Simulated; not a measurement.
# SiO (puckered monolayer (GeS type)): the gap up the ladder of methods

Wanted: a ladder of band gaps for SiO (puckered monolayer (GeS type)), from density functionals to G0W0.

Main program and level: unnamed code; density functionals, hybrids and G0W0, plane waves, PAW.

Most raw output is cut from this account.

In doubt: masses and optical values from hybrid runs of this build are listed as unsure (step 6), which bears on the screening that GW takes from such a start.

### Step 1. The starting structure

The cell holds 4 atoms: 2 Si and 2 O. Cell: a = 4.509 Å, b = 2.686 Å, c = 27.400 Å, α = 90.0°, β = 90.0°, γ = 90.0°. Vacuum lies along c.

The structure was relaxed with PBE. The runs that relaxed it are not among those shown. The Coulomb interaction is cut off across the vacuum.

The logs state that the PAW files were generated under PBE.

### Step 2. PBE on the 4×8×1 mesh

Levels along a band path and on the mesh show where this functional puts the band edges.

This step: DFT, PBE, plane waves, PAW; PAW set soft_1.

The input, input.yaml:

```yaml
crystal:
  lattice:
    - [4.5089660309, 0.0, 0.0]
    - [0.0, 2.6859207781, 0.0]
    - [0.0, 0.0, 27.4]
  atoms:
    - { symbol: Si, position: [0.1910117887, 0.0, 0.5381102152] }
    - { symbol: O, position: [0.4089882113, 0.5, 0.510104564] }
    - { symbol: Si, position: [0.6910117887, 0.5, 0.4618897848] }
    - { symbol: O, position: [-0.0910117887, 0.0, 0.489895436] }
  periodic: [true, true, false]
kpoints:
  mp_grid: { grid: [4, 8, 1] }
  band_path:
    path: [[0, 0, 0], [0.5, 0, 0], [0.5, 0.5, 0], [0, 0.5, 0], [0, 0, 0]]
    npoints: 10
hamiltonian:
  xc: pbe
  pseudopotentials: { kind: paw, paw: { folder: soft_1 } }
scf:
  occupations: { method: fermi_dirac, width: 0.02 }
  n_extra_bands: 5
output:
  eigenvalues: true
  write_density: true
  write_potential: true
  elf: true
  volumetric_format: npy
```

Started as:

```sh
$ dft run input.yaml --threads 4 --pin off --max-ram 17510MiB --backend cpu --events-out ev --progress --plain --runs-dir out
```

Run time: 5.7 s. Hardware: 4 threads of Arm Neoverse V1, shared host; peak memory 0.5 GiB; 22 s of CPU time.

Numbers from this step:

```yaml
filled_bands: 10
gap: 1.407 eV
valence_top_at: k = (0.000, 0.450, 0.000)
conduction_bottom_at: Y
least_direct_gap: 1.427 eV
cell_height: 27.4 Å
thickness_between_outer_atoms: 2.088 Å
ionisation_potential_top_face: 5.420 eV
electron_affinity_top_face: 4.013 eV
```

Over mesh and path the gap is 1.407 eV, from k = (0.000, 0.450, 0.000) to k = (0.000, 0.500, 0.000). The least direct gap found is 1.427 eV, at k = (0.000, 0.450, 0.000). On the 4×8×1 mesh alone the same run gives 1.459 eV, so that mesh misses an edge of PBE: 1.459 − 1.407 = +0.052 eV. The program's warnings for this run: xc potential rough in thin density.

### Step 3. HSE06 on the 4×6×1 mesh

HSE06 mixes in a quarter of exact exchange at short range.

This step: DFT, HSE06, plane waves, PAW; PAW set soft_1.

The input, input.yaml:

```yaml
crystal:
  lattice:
    - [4.5089660309, 0.0, 0.0]
    - [0.0, 2.6859207781, 0.0]
    - [0.0, 0.0, 27.4]
  atoms:
    - { symbol: Si, position: [0.1910117887, 0.0, 0.5381102152] }
    - { symbol: O, position: [0.4089882113, 0.5, 0.510104564] }
    - { symbol: Si, position: [0.6910117887, 0.5, 0.4618897848] }
    - { symbol: O, position: [-0.0910117887, 0.0, 0.489895436] }
  periodic: [true, true, false]
kpoints:
  mp_grid: { grid: [4, 6, 1] }
  band_path:
    path:
      - [0.0, 0.0, 0.0]
      - [0.5, 0.0, 0.0]
      - [0.5, 0.5, 0.0]
      - [0.0, 0.5, 0.0]
      - [0.0, 0.45, 0.0]
    npoints: 1
hamiltonian:
  xc: hse06
  pseudopotentials: { kind: paw, paw: { folder: soft_1 } }
scf:
  occupations: { method: fixed }
  n_extra_bands: 5
  convergence: { dr2_threshold: 1.0e-10 }
output:
  eigenvalues: true
```

Elapsed: 1.7 min, on 4 threads; peak memory 5.2 GiB.

Numbers from this step:

* gap: 2.038 eV
* valence top at: k = (0.000, 0.450, 0.000)
* conduction bottom at: Y
* least direct gap: 2.067 eV
* cell height: 27.4 Å
* thickness between outer atoms: 2.088 Å
* ionisation potential (top face): 5.870 eV
* electron affinity (top face): 3.832 eV
* exact-exchange fraction: 0.25

Over mesh and listed points the gap is 2.038 eV, from k = (0.000, 0.450, 0.000) to k = (0.000, 0.500, 0.000). The least direct gap found is 2.067 eV, at k = (0.000, 0.450, 0.000). On the 4×6×1 mesh alone the same run gives 2.094 eV, so that mesh misses an edge of HSE06: 2.094 − 2.038 = +0.056 eV. HSE06 against PBE: 2.038 − 1.407 = +0.631 eV. The runs also differ in mesh (4×8×1 and 4×6×1), so how much of this comes from the functional alone is not known.

### Step 4. PBE0 on the 4×6×1 mesh

PBE0 mixes in a quarter of exact exchange at all distances.

This step: DFT, PBE0, plane waves, PAW; PAW set soft_1.

input.yaml: that of step 3 with these lines changed.

```diff
@@ -22,3 +22,3 @@
 hamiltonian:
-  xc: hse06
+  xc: pbe0
   pseudopotentials: { kind: paw, paw: { folder: soft_1 } }
@@ -27,3 +27,2 @@
   n_extra_bands: 5
-  convergence: { dr2_threshold: 1.0e-10 }
 output:
```

Elapsed: 98 s, on 4 threads; peak memory 5.2 GiB; 6.2 min of CPU time.

Numbers from this step:

```yaml
gap: 2.709 eV
valence_top_at: k = (0.000, 0.450, 0.000)
conduction_bottom_at: Y
least_direct_gap: 2.725 eV
ionisation_potential_top_face: 6.217 eV
electron_affinity_top_face: 3.507 eV
exact_exchange_fraction: 0.25
```

Over mesh and listed points the gap is 2.709 eV, from k = (0.000, 0.450, 0.000) to k = (0.000, 0.500, 0.000). The least direct gap found is 2.725 eV, at k = (0.000, 0.450, 0.000). On the 4×6×1 mesh alone the same run gives 2.775 eV, so that mesh misses an edge of PBE0: 2.775 − 2.709 = +0.066 eV. PBE0 against HSE06: 2.709 − 2.038 = +0.671 eV, with the same mesh, files and cutoff, and both edges at the same k points.

### Step 5. G0W0@PBE, 4×6×1 mesh, 643 empty bands, screening to 90 eV, PAW set soft_1 files

G0W0 replaces the xc potential by a self-energy built once from the orbitals of the start. Levels are corrected in the window of bands that the input names, at points of the mesh.

This step: G0W0 on PBE, plane waves, PAW; PAW set soft_1.

The input, input.yaml:

```yaml
crystal:
  lattice:
    - [4.5089660309, 0.0, 0.0]
    - [0.0, 2.6859207781, 0.0]
    - [0.0, 0.0, 27.4]
  atoms:
    - { symbol: Si, position: [0.1910117887, 0.0, 0.5381102152] }
    - { symbol: O, position: [0.4089882113, 0.5, 0.510104564] }
    - { symbol: Si, position: [0.6910117887, 0.5, 0.4618897848] }
    - { symbol: O, position: [-0.0910117887, 0.0, 0.489895436] }
  periodic: [true, true, false]
kpoints:
  mp_grid: { grid: [4, 6, 1] }
hamiltonian:
  xc: pbe
  pseudopotentials: { kind: paw, paw: { folder: soft_1 } }
scf:
  occupations: { method: fixed }
  convergence: { dr2_threshold: 1.0e-10 }
gw:
  n_empty_bands: 643
  ecut_chi: 90.0
  qp_bands: [v2, c2]
  qp_kpoints: band_edges
  screening: { model: contour_deformation }
```

Elapsed: 11 min, on 4 threads; peak memory 6.4 GiB.

This step gave:

- bands summed: 653
- plane waves in the screening matrix: 617
- G0W0 gap over the corrected points: 2.549 eV
- k of the valence top: 0, -0.5, 0
- k of the conduction bottom: 0, -0.5, 0
- starting gap on the mesh: 1.455 eV
- Z at the valence top: 0.6625
- Z at the conduction bottom: 0.6810
- least direct G0W0 gap over the corrected points: 2.549 eV

Over 7 of 12 irreducible mesh points the G0W0 gap is 2.549 eV, direct, at k = (0.000, -0.500, 0.000). The PBE gap of this run on the mesh is 1.455 eV. The two states that bound the G0W0 gap lie that far apart at the start, so the correction of the gap is 2.549 − 1.455 = +1.094 eV. The program marks 4 of the 28 corrected levels as in doubt (Z under floor), neither edge state among them.

### Step 6. G0W0@HSE06, 4×6×1 mesh, 299 empty bands, screening to 54 eV, PAW set soft_1 files

This step: G0W0 on HSE06, plane waves, PAW; PAW set soft_1.

input.yaml: that of step 5 with these lines changed.

```diff
@@ -14,3 +14,3 @@
 hamiltonian:
-  xc: pbe
+  xc: hse06
   pseudopotentials: { kind: paw, paw: { folder: soft_1 } }
@@ -18,6 +18,5 @@
   occupations: { method: fixed }
-  convergence: { dr2_threshold: 1.0e-10 }
 gw:
-  n_empty_bands: 643
-  ecut_chi: 90.0
+  n_empty_bands: 299
+  ecut_chi: 54.0
   qp_bands: [v2, c2]
```

The job ended after 7.7 min (4 threads; peak memory 5.2 GiB).

Numbers from this step:

| Property | Result |
| --- | --- |
| bands summed | 309 |
| plane waves in the screening matrix | 319 |
| G0W0 gap over the corrected points | 3.114 eV |
| k of the valence top | 0, -0.5, 0 |
| k of the conduction bottom | 0, -0.5, 0 |
| starting gap on the mesh | 2.094 eV |
| Z at the valence top | 0.7240 |
| Z at the conduction bottom | 0.7393 |
| least direct G0W0 gap over the corrected points | 3.114 eV |

Over 7 of 12 irreducible mesh points the G0W0 gap is 3.114 eV, direct, at k = (0.000, -0.500, 0.000). The HSE06 gap of this run on the mesh is 2.094 eV. The two states that bound the G0W0 gap lie that far apart at the start, so the correction of the gap is 3.114 − 2.094 = +1.020 eV. G0W0@HSE06 against G0W0@PBE with 309 bands (a further run, in the table below): 3.114 − 2.501 = +0.613 eV, with the same mesh, files and cutoffs, and both edges at the same k points.

### Step 7. The ladder

Each gap is the least one over the points named; times are wall times on shared hosts, not benchmarks. A G0W0 time includes the run's own self-consistent start. Runs with listed points see these and the mesh alone, so an edge that moves elsewhere is missed. Rows marked * are further runs, not shown as steps, whose inputs differ from the G0W0 step on the same start in the columns given; solver thresholds can differ too. Symmetry makes (0.000, 0.500, 0.000) and (0.000, -0.500, 0.000) one point.

| level | mesh | files, cutoff | bands summed, screening | points | gap (eV) | valence top | conduction bottom | least direct gap (eV) | time |
| --- | --- | --- | --- | --- | --- | --- | --- | --- | --- |
| PBE | 4×8×1 | soft_1 PAW, 420 eV | - | mesh and path | 1.407 | (0.000, 0.450, 0.000) | (0.000, 0.500, 0.000) | 1.427 | 5.7 s |
| HSE06 | 4×6×1 | soft_1 PAW, 420 eV | - | mesh and listed points | 2.038 | (0.000, 0.450, 0.000) | (0.000, 0.500, 0.000) | 2.067 | 1.7 min |
| PBE0 | 4×6×1 | soft_1 PAW, 420 eV | - | mesh and listed points | 2.709 | (0.000, 0.450, 0.000) | (0.000, 0.500, 0.000) | 2.725 | 98 s |
| G0W0@PBE* | 4×6×1 | soft_1 PAW, 420 eV | 115, 27 eV | 7 of 12 irreducible mesh points | 2.421 | (0.000, -0.500, 0.000) | (0.000, -0.500, 0.000) | 2.421 | 31 s |
| G0W0@PBE* | 4×6×1 | soft_1 PAW, 420 eV | 309, 54 eV | 7 of 12 irreducible mesh points | 2.501 | (0.000, -0.500, 0.000) | (0.000, -0.500, 0.000) | 2.501 | 2.4 min |
| G0W0@PBE | 4×6×1 | soft_1 PAW, 420 eV | 653, 90 eV | 7 of 12 irreducible mesh points | 2.549 | (0.000, -0.500, 0.000) | (0.000, -0.500, 0.000) | 2.549 | 11 min |
| G0W0@PBE* | 6×10×1 | soft_1 PAW, 420 eV | 309, 54 eV | 11 of 24 irreducible mesh points | 2.623 | (0.000, -0.500, 0.000) | (0.000, -0.500, 0.000) | 2.623 | 7 min |
| G0W0@PBE* | 2×2×1 | soft_1 PAW, 420 eV | 309, 54 eV | all 4 irreducible mesh points | 1.801 | (0.000, -0.500, 0.000) | (0.000, -0.500, 0.000) | 1.801 | 20 s |
| G0W0@HSE06 | 4×6×1 | soft_1 PAW, 420 eV | 309, 54 eV | 7 of 12 irreducible mesh points | 3.114 | (0.000, -0.500, 0.000) | (0.000, -0.500, 0.000) | 3.114 | 7.7 min |

### Step 8. Outcome

* PBE, over mesh and path: 1.407 eV
* HSE06, over mesh and listed points: 2.038 eV
* PBE0, over mesh and listed points: 2.709 eV
* G0W0@PBE (653 bands, 4×6×1), over 7 of 12 irreducible mesh points: 2.549 eV
* G0W0@HSE06, over 7 of 12 irreducible mesh points: 3.114 eV
* known limits: finite bands, screening cutoff and k mesh; no spin-orbit coupling in G0W0; screening cutoff under 40 eV in some runs; crude mesh

**Reading.** The rows run from 1.407 eV (PBE) to 3.114 eV (G0W0@HSE06). They differ in mesh, bands and screening cutoff of G0W0 and the points over which the gap was sought as well as in level, so only pairs that share these are like for like. PBE0 against HSE06: 2.709 − 2.038 = +0.671 eV, with the same mesh, files and cutoff, and both edges at the same k points. G0W0@HSE06 against G0W0@PBE with 309 bands: 3.114 − 2.501 = +0.613 eV, with the same mesh, files and cutoffs, and both edges at the same k points. G0W0@PBE (653 bands, 4×6×1) moves the gap of its own start on the mesh by 2.549 − 1.455 = +1.094 eV, between the same two levels. Over mesh and path, PBE puts the valence top at k = (0.000, 0.450, 0.000), where no G0W0 correction was computed. The G0W0 gap over the whole zone is therefore not known from this run; at its settings it can only be equal to or under the 2.549 eV found, and no correction is carried over from another point. For the start itself the gap is 1.407 eV over mesh and path and 1.455 eV on the mesh of the G0W0 run, in runs that differ in mesh (4×8×1 and 4×6×1). G0W0@HSE06 moves the gap of its own start on the mesh by 3.114 − 2.094 = +1.020 eV, between the same two levels. Over mesh and listed points, HSE06 puts the valence top at k = (0.000, 0.450, 0.000), where no G0W0 correction was computed. The G0W0 gap over the whole zone is therefore not known from this run; at its settings it can only be equal to or under the 3.114 eV found, and no correction is carried over from another point. For the start itself the gap is 2.038 eV over mesh and listed points and 2.094 eV on the mesh of the G0W0 run. For G0W0@PBE: from 115 bands and 27 eV to 653 bands and 90 eV the gap moves by 2.549 − 2.421 = +0.128 eV (rung by rung 2.421, 2.501, 2.549 eV); bands and screening cutoff rise together, so their parts are not told apart. A line in one over the bands through the two highest rungs gives 2.549 + (2.549 − 2.501) × 309 / (653 − 309) = 2.592 eV, and through the pair below 2.501 + (2.501 − 2.421) × 115 / (309 − 115) = 2.548 eV. The two differ by 0.044 eV, not under the 0.030 eV asked, so the law does not hold well over these rungs and the limit is not known. The other G0W0 rows are shown at one basis each (309 bands), so their distance from the limit is not known here. With the 6×10×1 mesh in place of the 4×6×1 mesh and all else as in the G0W0@PBE row with 309 bands, the gap differs by 2.623 − 2.501 = +0.122 eV, and that of the start by 1.460 − 1.455 = +0.005 eV. With the 2×2×1 mesh in place of the 4×6×1 mesh and all else as in the G0W0@PBE row with 309 bands, the gap differs by 1.801 − 2.501 = −0.700 eV, and that of the start by 1.406 − 1.455 = −0.049 eV. For G0W0@PBE (653 bands, 4×6×1): the program marks 4 of the 28 corrected levels as in doubt (Z under floor), neither edge state among them. The G0W0 runs are scalar-relativistic. G0W0 is shown with one set of atomic data (soft_1 PAW), so the error from the files is not known here. A screening cutoff under 40 eV is crude: G0W0@PBE with 115 bands at 27 eV. The 2×2×1 mesh is crude for this cell: the images of its supercell lie only 5 Å apart. Failed or unusable runs of this series, left out of the table: G0W0@PBE (4×6×1 mesh, soft_1 PAW files, 420 eV, 1181 empty bands) reached its time limit after 25 min.

[Paths, hosts, dates, memory and timing lines, banners, echoed tables and standing remarks are left out of the program output.]

[Logs are printed without paths, hosts, clocks, repeated set-up lines and the standing remarks that a program may print on its own settings, such as how far it seeks lower states.]

[Runs of the session that timed out or met a known fault of the program may be left out.]

[Cells called generated may have been cut or substituted from an entry of the Crystallography Open Database or the Materials Project.]

[Hosts, paths, dates, database ids (printed as entryN), source tags and the programs' standing remarks are cut or masked in the printed files.]
